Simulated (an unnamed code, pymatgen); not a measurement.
**An unknown phase: cell and symmetry from its lines**

A single-phase powder gives the lines below with neutrons of λ = 1 Å. Its formula is AlC. Its calculated density is 3.33 g/cm³.

The pattern is calculated, not measured: kinematic powder neutron diffraction, constant wavelength, bound coherent scattering lengths of natural elements, Lorentz factor 1/(sin² θ cos θ), nuclear scattering alone (pymatgen; isotropic B of 1.73 Å² (Al) and 2.31 Å² (C)). Listed are lines of intensity 1 or more between 0° and 130°.

```
 2θ (°)      I
 23.408   17.5
 27.093  100.0
 38.690   81.8
 45.714    7.8
 47.871   29.8
 55.870   13.8
 61.395    2.5
 63.170   36.3
 70.025   25.0
 74.971    1.2
 82.984    6.5
 89.289   12.1
 95.585    7.4
101.950    5.7
108.468    1.5
115.247    3.6
122.428    5.9
```

**Task.** Index the lines, give the cell and say what the absences tell of the space group.

Take 1/d² = (2 sin θ/λ)² for each line. The values are whole multiples N of one number, 0.054866 Å⁻², so the metric is cubic with N = h² + k² + l².

```
 2θ (°)  1/d² (Å⁻²)   N       hkl  a = d√N (Å)
 23.408     0.16460   3       111       4.2692
 27.093     0.21946   4       200       4.2692
 38.690     0.43892   8       220       4.2693
 45.714     0.60352  11       311       4.2692
 47.871     0.65840  12       222       4.2692
 55.870     0.87786  16       400       4.2692
 61.395     1.04246  19       331       4.2692
 63.170     1.09731  20       420       4.2692
 70.025     1.31678  24       422       4.2692
 74.971     1.48138  27  511, 333       4.2692
 82.984     1.75571  32       440       4.2692
 89.289     1.97518  36  442, 600       4.2692
 95.585     2.19464  40       620       4.2692
101.950     2.41412  44       622       4.2692
108.468     2.63355  48       444       4.2692
115.247     2.85304  52       640       4.2692
122.428     3.07248  56       642       4.2692
```

Cell: a = 4.2692 Å; volume 77.8 Å³.

All indices obey h, k, l all odd or all even, so the lattice is face-centred (F). The space group sets no further condition on zones or rows. Absences alone leave F23, Fm-3, F432, F-43m and Fm-3m; intensities must choose among them.

Z = ρV/(1.6605 M) = 3.33 × 77.8/(1.6605 × 38.99) = 4.00, so Z = 4.

The pattern was computed from this structure, AlC, Fm-3m (no. 225):

```
site  atom    x  y  z
  4b    Al  1/2  0  0
  4a     C    0  0  0
```

A made-up structure: cell and coordinates come from a PBE relaxation of a made-up starting structure.

What the underlying runs cost (AlC), all on 4 threads of Arm Neoverse V1, shared host:

| program | run | level | atoms | k-mesh | cutoff | wall time |
| --- | --- | --- | --- | --- | --- | --- |
| pymatgen | neutron powder pattern | – | – | – | – | 1.5 s |
| unnamed code | cell relaxation | PBE | 2 | 12×12×12 | 420 eV | 2.1 s |

[Logs are printed without paths, hosts, clocks, repeated set-up lines and the standing remarks that a program may print on its own settings, such as how far it seeks lower states.]

[A formula made up here can match a known compound.]
